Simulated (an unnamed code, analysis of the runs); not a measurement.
# Scatterers in a linear Co chain

Aim: how strongly do single defects scatter electrons in this chain?

Method: DFT PBE, plane waves, PAW; relaxation of a chain's period, in the first sound run; inputs show where later runs differ, in the unnamed code.

Most raw output is cut from this account.

In doubt: warnings of the run leave room for a lower electronic state (step 4), so energies may not be the lowest and differences between runs may mislead.

**1. Set-up**

The cell holds 1 atom: 1 Co. Cell: a = 7.500 Å, b = 7.500 Å, c = 2.344 Å, α = 90.0°, β = 90.0°, γ = 90.0°. Vacuum lies along a and b. The structure's axis is c.

**2. The relaxed wire**

Band widths follow the bond lengths, so the chain is relaxed first. The atoms and the third cell vector are free; the box across stays fixed as vacuum. Moments are seeded so that a magnetic state can form if it lies lower. A Fermi-Dirac smearing is set since the result may be a metal. The pressure printed is a third of the stress's trace over the whole box, vacuum included; only the stress along the axis is relaxed.

input.yaml reads:

```yaml
crystal:
  lattice:
    - [7.5, 0.0, 0.0]
    - [0.0, 7.5, 0.0]
    - [0.0, 0.0, 2.3436]
  atoms:
    - { symbol: Co, position: [0.5, 0.5, 0.0], spin: 2.0 }
magnetization:
  spin_polarized: true
kpoints:
  mp_grid: { grid: [1, 1, 35] }
scf:
  occupations: { method: fermi_dirac, width: 0.05 }
hamiltonian:
  xc: pbe
relax:
  cell: { fix: [a, b, alpha, beta, gamma] }
  max_steps: 60
```

Started as:

```
$ dft run input.yaml --threads 4 --pin off --max-ram 8192MiB --backend cpu --events-out ev --progress --plain --runs-dir out
```

Run time: 7 s. Hardware: 4 threads of Arm Neoverse V1, shared host; peak memory 0.4 GiB; 25 s of CPU time.

Relaxation path:

```tsv
step	energy less that of the first step (eV)	largest force component (eV/Å)	pressure (GPa)	volume (Å³)
1	0.0000	0.0000	-0.76	131.83
2	-0.0257	0.0000	-0.56	129.40
3	-0.0440	0.0000	0.04	123.99
4	-0.0452	0.0000	-0.12	125.27
5	-0.0453	0.0000	-0.10	125.10
6*	-0.0446	0.0000	-0.10	125.10
```

Relaxation steps marked * repeat the geometry before them on a plane-wave basis chosen anew for their cell, so energy and pressure can jump there.

```tsv
cell as run	before	after	change
c (Å)	2.344	2.224	-5.1 %
```

The relaxed structure:

```xyz
1
Lattice="7.5000 0.0000 0.0000 0.0000 7.5000 0.0000 0.0000 0.0000 2.2239" Properties=species:S:1:pos:R:3
Co    3.7500    3.7500    0.0000
```

This step gave:

```
energy at zero smearing    : -5123.0343 eV
total moment               : 2.246 μB
absolute moment            : 2.269 μB
cell length along the wire : 2.224 Å
```

Site moment by atom:

```tsv
atom	site moment (μB)
Co1	2.06
```

The cell's length comes to 2.224 Å with an absolute moment of 2.27 μB a cell.

**3. The wire at its relaxed period**

This step: DFT PBE, plane waves, PAW; channels and complex bands of a perfect chain (unnamed code).

At the relaxed period the Bloch states of the perfect chain are found at each energy: those that move forward count the open channels, and those that decay describe how a disturbance dies away inside the wire itself. An energy step of 0.035 eV is under the 0.039 eV that the program asks for its thermal average at 300 K.

input.yaml, the sections that differ from step 2:

```yaml
crystal:
  lattice:
    - [7.5, 0.0, 0.0]
    - [0.0, 7.5, 0.0]
    - [0.0, 0.0, 2.2239191674]
  atoms:
    - { symbol: Co, position: [0.5, 0.5, 0.0], spin: 2.06 }
kpoints:
  mp_grid: { grid: [1, 1, 36] }
output:
  transmission:
    e_range: [-2, 2]
    de: 0.035
    kmesh: [1, 1]
    reduced_basis: true
    leads: [[0, 0]]
# magnetization, scf, hamiltonian: as in step 2
# relax: removed
```

Run time: 28 s. Hardware: 4 threads; peak memory 0.49 GiB; 98 s of CPU time.

This step gave:

- total moment: 2.270 μB
- absolute moment: 2.288 μB
- channels at the energy nearest the Fermi level, spin up: 1
- channels at the energy nearest the Fermi level, spin down: 4
- conductance of the lead as this run defines it: 2.501 G₀
- band gap: 0 eV

Table of open channels of the lead by energy, zero at the Fermi level:

```tsv
energy (eV)	spin up	spin down
-2.000	4	1
-1.895	5	1
-1.790	5	1
-1.685	5	1
-1.615	5	1
-1.510	5	3
-1.405	5	3
-1.300	4	3
-1.195	4	3
-1.090	4	3
-0.985	3	3
-0.915	1	4
-0.810	1	5
-0.705	1	5
-0.600	1	5
-0.495	1	5
-0.390	1	5
-0.285	1	5
-0.215	1	5
-0.110	1	4
-0.005	1	4
0.100	1	4
0.205	1	4
0.310	1	5
0.415	1	5
0.485	1	5
0.590	1	5
0.695	1	5
0.800	1	5
0.905	1	5
1.010	1	5
1.115	1	4
1.185	1	3
1.290	1	1
1.395	1	1
1.500	1	1
1.605	1	1
1.710	1	1
1.815	1	1
1.885	1	1
```

Spin up; the slowest values at each energy, most degenerate partners merged, listed up to 1.5 1/Å. The Im kz of the slowest decaying states by energy, zero at the Fermi level:

```tsv
energy (eV)	decay 1 (Å⁻¹)	decay 2 (Å⁻¹)	decay 3 (Å⁻¹)	decay 4 (Å⁻¹)
-2.000	0.338	0.752	1.26	1.28
-1.790	0.875	1.25	1.26	1.41
-1.615	0.956	1.23	1.24	1.39
-1.405	1.04	1.21	1.22	1.37
-1.195	0.439	1.10	1.19	1.20
-0.985	0.167	0.650	1.16	1.17
-0.810	0.167	0.295	0.767	1.15
-0.600	0.246	0.394	0.874	1.12
-0.390	0.294	0.470	0.959	1.10
-0.215	0.321	0.522	1.02	1.07
-0.005	0.342	0.577	1.05	1.08
0.205	0.354	0.624	1.02	1.09
0.415	0.357	0.665	0.988	1.07
0.590	0.354	0.697	0.964	1.06
0.800	0.344	0.731	0.933	1.05
1.010	0.326	0.762	0.901	1.04
1.185	0.304	0.786	0.874	1.03
1.395	0.269	0.813	0.840	1.01
1.605	0.220	0.805	0.837	0.995
1.815	0.143	0.768	0.860	0.965
```

Spin down; the slowest values at each energy, most degenerate partners merged, listed up to 1.5 1/Å. Table of Im kz of the slowest decaying states by energy, zero at the Fermi level:

```tsv
energy (eV)	decay 1 (Å⁻¹)	decay 2 (Å⁻¹)	decay 3 (Å⁻¹)	decay 4 (Å⁻¹)
-2.000	0.447	0.636	0.982	1.22
-1.790	0.33	0.572	0.911	1.18
-1.615	0.176	0.512	0.842	1.14
-1.405	0.425	0.740	1.10	1.19
-1.195	0.309	0.607	1.05	1.17
-0.985	0.0886	0.400	0.989	1.14
-0.810	0.937	1.13	1.17	1.33
-0.600	0.864	1.10	1.15	1.30
-0.390	0.778	1.08	1.12	1.28
-0.215	0.690	1.06	1.10	1.26
-0.005	0.439	0.552	1.04	1.07
0.205	0.331	0.627	1.02	1.04
0.415	0.754	0.999	1.01	1.18
0.590	0.836	0.981	0.989	1.15
0.800	0.917	0.959	0.961	1.13
1.010	0.928	0.942	0.985	1.10
1.185	0.127	0.363	0.901	0.927
1.395	0.122	0.283	0.566	0.868
1.605	0.153	0.375	0.697	0.833
1.815	0.155	0.444	0.796	0.797
```

By hand: the program gives 3.4443 × 10^14 S/m² over the cell's cross-section of 56.25 Å² = 5.625 × 10^-19 m², so one cell conducts 1.937 × 10^-4 S. Divided by G0 = 2e²/h = 7.748 × 10^-5 S this is 2.50 G0, a resistance of 5.16 kΩ.

At the computed energy nearest the Fermi level there are 1 spin-up and 4 spin-down channels, and the thermal average gives 2.50 G₀.

**4. The open system, 14 atoms, defect abrupt collinear domain wall**

This step: DFT PBE, plane waves, PAW; transmission of a junction in a chain (unnamed code).

System of this step: linear Co chain, abrupt collinear domain wall. The cell holds 14 atoms: 14 Co. Cell: a = 7.500 Å, b = 7.500 Å, c = 31.135 Å, α = 90.0°, β = 90.0°, γ = 90.0°. Vacuum lies along a and b. The structure's axis is c.

The cell is now read as a scatterer between two semi-infinite leads, named by two sites one period apart. The scattering states in its self-consistent potential are matched to the leads' states at each energy. One point across is taken, as for a wire in vacuum.

input.yaml reads:

```yaml
crystal:
  lattice:
    - [7.5, 0.0, 0.0]
    - [0.0, 7.5, 0.0]
    - [0.0, 0.0, 31.134868344]
  atoms:
    - { symbol: Co, position: [0.5, 0.5, 0.0], spin: 2.06 }
    - { symbol: Co, position: [0.5, 0.5, 0.071428571], spin: 2.06 }
    - { symbol: Co, position: [0.5, 0.5, 0.142857143], spin: 2.06 }
    - { symbol: Co, position: [0.5, 0.5, 0.214285714], spin: 2.06 }
    - { symbol: Co, position: [0.5, 0.5, 0.285714286], spin: 2.06 }
    - { symbol: Co, position: [0.5, 0.5, 0.357142857], spin: 2.06 }
    - { symbol: Co, position: [0.5, 0.5, 0.428571429], spin: 2.06 }
    - { symbol: Co, position: [0.5, 0.5, 0.5], spin: -2.06 }
    - { symbol: Co, position: [0.5, 0.5, 0.571428571], spin: -2.06 }
    - { symbol: Co, position: [0.5, 0.5, 0.642857143], spin: -2.06 }
    - { symbol: Co, position: [0.5, 0.5, 0.714285714], spin: -2.06 }
    - { symbol: Co, position: [0.5, 0.5, 0.785714286], spin: -2.06 }
    - { symbol: Co, position: [0.5, 0.5, 0.857142857], spin: -2.06 }
    - { symbol: Co, position: [0.5, 0.5, 0.928571429], spin: -2.06 }
magnetization:
  spin_polarized: true
kpoints:
  mp_grid: { grid: [1, 1, 4] }
scf:
  occupations: { method: fermi_dirac, width: 0.05 }
hamiltonian:
  xc: pbe
output:
  transmission:
    e_range: [-2, 2]
    de: 0.035
    kmesh: [1, 1]
    reduced_basis: true
    leads: [[2, 3], [9, 10]]
  write_potential: true
  write_density: true
  volumetric_format: npy
```

It took 29 min on 4 threads; peak memory 5.8 GiB; 1.8 h of CPU time.

This step gave:

```yaml
energy_at_zero_smearing: -71722.5429 eV
absolute_moment: 31.30 μB
transmission_at_the_energy_nearest_the_fermi_level_spin_up: 0.9902
transmission_at_the_energy_nearest_the_fermi_level_spin_down: 0.9894
step_of_the_lead_s_hamiltonian: 42.4 meV
conductance_of_the_junction: 0.9897 G₀
```

Table of transmission by energy, zero at the Fermi level:

```tsv
energy (eV)	spin up	spin down
-2.000	0.984	0.984
-1.895	0.987	0.988
-1.790	0.990	0.990
-1.685	0.990	0.990
-1.615	0.988	0.988
-1.510	1.80	1.78
-1.405	1.99	2.01
-1.370	1.99	2.01
-1.300	1.97	1.98
-1.195	1.89	1.89
-1.090	1.75	1.75
-0.985	1.45	1.44
-0.915	0.962	0.964
-0.810	0.981	0.982
-0.705	0.987	0.988
-0.600	0.989	0.989
-0.495	0.990	0.990
-0.390	0.990	0.990
-0.285	0.990	0.990
-0.215	0.990	0.990
-0.110	0.990	0.990
-0.005	0.990	0.989
0.100	0.990	0.989
0.205	0.990	0.989
0.310	0.989	0.989
0.415	0.989	0.989
0.485	0.989	0.989
0.590	0.990	0.989
0.695	0.990	0.990
0.800	0.990	0.990
0.905	0.991	0.991
1.010	0.991	0.991
1.115	0.991	0.992
1.185	0.991	0.992
1.290	0.992	0.992
1.395	0.992	0.992
1.500	0.992	0.992
1.605	0.992	0.992
1.710	0.992	0.993
1.815	0.992	0.993
1.885	0.993	0.993
```

Open channels of the lead against energy, zero at the Fermi level:

```tsv
energy (eV)	spin up	spin down
-2.00	4	1
-1.90	5	1
-1.79	5	1
-1.69	5	1
-1.58	5	1
-1.48	5	3
-1.37	4	3
-1.23	4	3
-1.12	4	3
-1.02	3	3
-0.92	1	4
-0.81	1	4
-0.70	1	5
-0.60	1	5
-0.49	1	5
-0.39	1	5
-0.28	1	5
-0.18	1	5
-0.07	1	4
-0.01	1	4
0.07	1	4
0.17	1	4
0.28	1	5
0.38	1	5
0.48	1	5
0.59	1	5
0.69	1	5
0.80	1	5
0.91	1	5
1.01	1	4
1.11	1	4
1.22	1	1
1.36	1	1
1.47	1	1
1.57	1	1
1.68	1	1
1.78	1	1
1.89	1	1
1.99	1	1
```

Site moment by atom:

```tsv
atom	site moment (μB)
Co1	1.88
Co2	2.09
Co3	2.06
Co4	2.07
Co5	2.06
Co6	2.09
Co7	1.88
Co8	-1.88
Co9	-2.09
Co10	-2.06
Co11	-2.07
Co12	-2.06
Co13	-2.09
Co14	-1.88
```

By hand: the program gives 1.3633 × 10^14 S/m² over the cell's cross-section of 56.25 Å² = 5.625 × 10^-19 m², so one cell conducts 7.669 × 10^-5 S. Divided by G0 = 2e²/h = 7.748 × 10^-5 S this is 0.990 G0, a resistance of 13.0 kΩ.

The conductance is 0.990 G₀, with 1 spin-up and 4 spin-down channels open in the lead. The lead's Hamiltonian steps by 42.4 meV, which the program calls too much for a lead.

**5. Conductance and thermopower from T(E)**

This step: Landauer integrals over the computed T(E), interpolated linearly between its energies (analysis of the runs above).

Conductance and thermopower are moments of T(E) over the thermal window; sliding the window along E stands for a gate that leaves T(E) rigid.

This step gave:

```
conductance at 300 K, interpolated from T(E) : 0.9898 G₀
thermopower at 300 K                         : 0.01154 μV/K
Lorenz number over L0                        : 0.9994
spin polarisation of the transmission        : 0.04003 %
```

T(E) held rigid; rough near sharp steps of T(E). Conductance at 300 K against shift of the leads' level:

```tsv
shift of the leads' level (eV)	conductance at 300 K (G₀)
-1.65	1.01
-1.55	1.35
-1.40	1.98
-1.30	1.97
-1.20	1.89
-1.10	1.75
-0.95	1.22
-0.85	0.989
-0.75	0.985
-0.65	0.988
-0.50	0.990
-0.40	0.990
-0.30	0.990
-0.15	0.990
-0.05	0.990
0.05	0.990
0.15	0.989
0.30	0.989
0.40	0.989
0.50	0.989
0.65	0.990
0.75	0.990
0.85	0.991
0.95	0.991
1.10	0.991
1.20	0.992
1.30	0.992
1.40	0.992
1.55	0.992
1.65	0.992
```

T(E) held rigid; rough near sharp steps of T(E). The thermopower at 300 K by shift of the leads' level:

shift of the leads' level (eV), thermopower at 300 K (μV/K) and a bar from the least value:
```
    -1.65       -6.5 ##############
    -1.55      -35.0 
    -1.45      -10.0 ############
    -1.40       -2.8 ################
    -1.30        1.9 ##################
    -1.20        4.1 ###################
    -1.10        8.1 #####################
    -1.05       12.8 ########################
    -0.95       25.8 ##############################
    -0.85        4.1 ###################
    -0.75       -0.2 #################
    -0.65       -0.1 #################
    -0.60       -0.1 #################
    -0.50        0.0 #################
    -0.40        0.0 #################
    -0.30        0.0 #################
    -0.20        0.0 #################
    -0.15        0.0 #################
    -0.05        0.0 #################
     0.05        0.0 #################
     0.15        0.0 #################
     0.20        0.0 #################
     0.30        0.0 #################
     0.40        0.0 #################
     0.50        0.0 #################
     0.60        0.0 #################
     0.65        0.0 #################
     0.75        0.0 #################
     0.85        0.0 #################
     0.95        0.0 #################
     1.05        0.0 #################
     1.10        0.0 #################
     1.20        0.0 #################
     1.30        0.0 #################
     1.40        0.0 #################
     1.45        0.0 #################
     1.55        0.0 #################
     1.65        0.0 #################
```

The two levels move by half the bias each and T(E) is held rigid. The current from the zero-bias T(E) by bias:

```tsv
bias (V)	current from the zero-bias T(E) (μA)
0.000	0
0.100	7.67
0.200	15.3
0.300	23.0
0.400	30.7
0.500	38.3
0.600	46.0
0.700	53.7
0.800	61.3
0.900	69.0
1.000	76.7
1.100	84.3
1.200	92.0
1.300	99.7
1.400	107
1.500	115
1.600	123
1.700	130
1.800	138
1.900	146
2.000	155
```

By hand, Mott's formula: S = −(π²k²T/3e) d ln T/dE, and π²k²T/3e = 7.33 μV/K × eV at 300 K. The computed T is 1.98 at -0.075 eV and 1.98 at +0.065 eV (both spins added), so d ln T/dE ≈ -0.00155 per eV and S ≈ 0.0114 μV/K, against 0.0115 from the integrals.

The thermopower is 0.0115 μV/K. The Lorenz ratio is 1.00, where the Wiedemann-Franz law gives 1. Moving the level by up to 0.1 eV either way gives 0.0072 to 0.015 μV/K.

**6. The open system, 14 atoms, defect one atom moved sideways, not relaxed**

This step: DFT PBE, plane waves, PAW; transmission of a junction in a chain (unnamed code).

The transmission is computed for this geometry in the same way.

input.yaml reads:

```yaml
crystal:
  lattice:
    - [7.5, 0.0, 0.0]
    - [0.0, 7.5, 0.0]
    - [0.0, 0.0, 31.134868344]
  atoms:
    - { symbol: Co, position: [0.5, 0.5, 0.0], spin: 2.06 }
    - { symbol: Co, position: [0.5, 0.5, 0.071428571], spin: 2.06 }
    - { symbol: Co, position: [0.5, 0.5, 0.142857143], spin: 2.06 }
    - { symbol: Co, position: [0.5, 0.5, 0.214285714], spin: 2.06 }
    - { symbol: Co, position: [0.5, 0.5, 0.285714286], spin: 2.06 }
    - { symbol: Co, position: [0.5, 0.5, 0.357142857], spin: 2.06 }
    - { symbol: Co, position: [0.5, 0.5, 0.428571429], spin: 2.06 }
    - { symbol: Co, position: [0.66, 0.5, 0.5], spin: 2.06 }
    - { symbol: Co, position: [0.5, 0.5, 0.571428571], spin: 2.06 }
    - { symbol: Co, position: [0.5, 0.5, 0.642857143], spin: 2.06 }
    - { symbol: Co, position: [0.5, 0.5, 0.714285714], spin: 2.06 }
    - { symbol: Co, position: [0.5, 0.5, 0.785714286], spin: 2.06 }
    - { symbol: Co, position: [0.5, 0.5, 0.857142857], spin: 2.06 }
    - { symbol: Co, position: [0.5, 0.5, 0.928571429], spin: 2.06 }
magnetization:
  spin_polarized: true
kpoints:
  mp_grid: { grid: [1, 1, 4] }
scf:
  occupations: { method: fermi_dirac, width: 0.05 }
hamiltonian:
  xc: pbe
output:
  transmission:
    e_range: [-2, 2]
    de: 0.035
    kmesh: [1, 1]
    reduced_basis: true
    leads: [[13, 0]]
  dos: { projected: true, e_range: [-4, 3] }
  write_potential: true
  write_density: true
  volumetric_format: npy
```

Run time: 29 min. Hardware: 4 threads; peak memory 5.4 GiB; 1.8 h of CPU time.

Numbers from this step:

```
energy at zero smearing                                       : -71722.8478 eV
total moment                                                  : 31.44 μB
absolute moment                                               : 31.91 μB
transmission at the energy nearest the Fermi level, spin up   : 0.9484
transmission at the energy nearest the Fermi level, spin down : 1.825
step of the lead's Hamiltonian                                : 11.2 meV
conductance of the junction                                   : 1.392 G₀
```

Table of transmission by energy, zero at the Fermi level:

```tsv
energy (eV)	spin up	spin down
-2.000	1.86	0.917
-1.895	1.90	0.957
-1.790	2.10	0.983
-1.720	2.07	0.994
-1.685	1.34	0.997
-1.615	1.28	1.000
-1.510	1.27	1.00
-1.405	1.19	1.01
-1.300	1.14	1.02
-1.195	1.07	1.03
-1.090	1.02	1.03
-0.985	1.00	1.06
-0.915	0.998	1.19
-0.810	0.994	1.30
-0.705	0.991	1.73
-0.600	0.988	2.34
-0.495	0.984	1.80
-0.390	0.979	1.30
-0.285	0.972	1.47
-0.215	0.967	1.58
-0.110	0.959	1.71
-0.005	0.948	1.82
0.100	0.937	1.99
0.205	0.924	2.21
0.310	0.910	2.30
0.415	0.894	2.23
0.485	0.882	2.30
0.520	0.876	2.62
0.590	0.863	1.61
0.660	0.849	2.47
0.695	0.842	1.58
0.800	0.818	1.15
0.905	0.791	1.13
1.010	0.760	1.11
1.115	0.723	1.05
1.185	0.695	1.01
1.290	0.645	0.872
1.395	0.582	0.820
1.500	0.502	0.778
1.605	0.398	0.737
1.710	0.263	0.694
1.815	0.108	0.643
1.885	0.0224	0.600
```

Table of open channels of the lead by energy, zero at the Fermi level:

```tsv
energy (eV)	spin up	spin down
-2.000	4	1
-1.790	5	1
-1.615	5	1
-1.405	4	3
-1.195	4	3
-0.985	2	3
-0.810	1	4
-0.600	1	5
-0.390	1	5
-0.215	1	5
-0.005	1	4
0.205	1	4
0.415	1	5
0.590	1	5
0.800	1	5
1.010	1	4
1.185	1	3
1.395	1	1
1.605	1	1
1.815	1	1
```

Projected DOS an atom over height of the atomic layer and energy from the Fermi level. Layers: Co Co Co Co Co Co Co Co Co Co Co Co Co Co (hydrogen named only where alone); broadened by a Gaussian of 0.15 eV, since few k-points sample the long cell.

Ten even steps from '_' (0.08 states/eV) to '@' (4.47 states/eV), each cell a mean:
```
____________________________
::::::::::::......::::::::::
==++==++**==--==--==**++==++
####******####**####******##
--------::--++==++--::------
::....::::..::==::..::::....
..::::::::..--==--..::::::::
++++++++**====##====**++++++
########**####%%####**######
++++++++====++==++====++++++
++++********==::==********++
####****##%%**++**%%##****##
@@@@@@@@@@%%%%@@%%%%@@@@@@@@
++++++++==++##%%##++==++++++
------------==**==----------
----------::==++==::--------
**##******++######++******##
++++**++==####==####==++**++
--------==++--::--++==------
::::::--::::......::::--::::
..__....______________....__
____________________________
```
Columns: height of the atomic layer (Å) from 0 to 28.9; rows upwards: energy from the Fermi level (eV) from -3.98 to 1.47.

Site moment by atom:

```tsv
atom	site moment (μB)
Co1	2.08
Co2	2.07
Co3	2.07
Co4	2.08
Co5	2.06
Co6	2.09
Co7	2.08
Co8	2.12
Co9	2.08
Co10	2.09
Co11	2.06
Co12	2.08
Co13	2.07
Co14	2.07
```

The conductance is 1.39 G₀, with 1 spin-up and 4 spin-down channels open in the lead. The lead's Hamiltonian steps by 11.2 meV, which the program lets pass, though it counts in the error estimate.

**7. Landauer integrals**

This step: Landauer integrals over the computed T(E), interpolated linearly between its energies (analysis of the runs above).

This step gave:

| Item | Value |
| --- | --- |
| conductance at 300 K, interpolated from T(E) | 1.392 G₀ |
| thermopower at 300 K | -3.226 μV/K |
| Lorenz number over L0 | 1.004 |
| spin polarisation of the transmission | -31.79 % |

T(E) held rigid; rough near sharp steps of T(E). Table of conductance at 300 K by shift of the leads' level:

```tsv
shift of the leads' level (eV)	conductance at 300 K (G₀)
-1.6	1.15
-1.4	1.10
-1.2	1.05
-1.0	1.05
-0.8	1.18
-0.6	1.46
-0.4	1.15
-0.2	1.28
0.0	1.39
0.2	1.55
0.4	1.56
0.6	1.39
0.8	1.01
1.0	0.936
1.2	0.830
1.4	0.698
1.6	0.569
```

T(E) held rigid; rough near sharp steps of T(E). The thermopower at 300 K by shift of the leads' level:

```tsv
shift of the leads' level (eV)	thermopower at 300 K (μV/K)
-1.6	2.47
-1.4	1.71
-1.2	1.78
-1.0	-1.87
-0.8	-8.04
-0.6	14.3
-0.4	-0.665
-0.2	-3.88
0.0	-3.23
0.2	-3.26
0.4	-1.01
0.6	5.70
0.8	8.71
1.0	2.50
1.2	7.17
1.4	5.96
1.6	9.76
```

The two levels move by half the bias each and T(E) is held rigid. Table of current from the zero-bias T(E) by bias:

```tsv
bias (V)	current from the zero-bias T(E) (μA)
0.000	0
0.100	10.8
0.200	21.6
0.300	32.5
0.400	43.5
0.500	54.5
0.600	65.4
0.700	76.0
0.800	86.5
0.900	97.1
1.000	108
1.100	119
1.200	129
1.300	141
1.400	152
1.500	161
1.600	170
1.700	178
1.800	186
1.900	194
2.000	202
```

The thermopower is -3.23 μV/K. The Lorenz ratio is 1.00, where the Wiedemann-Franz law gives 1. Moving the level by up to 0.1 eV either way gives -4.3 to -2.8 μV/K.

[end of part 1 of 2]

[Logs are printed without paths, hosts, clocks, repeated set-up lines and the standing remarks that a program may print on its own settings, such as how far it seeks lower states.]

[Hosts, paths, dates, database ids (printed as entryN), source tags and the programs' standing remarks are cut or masked in the printed files.]
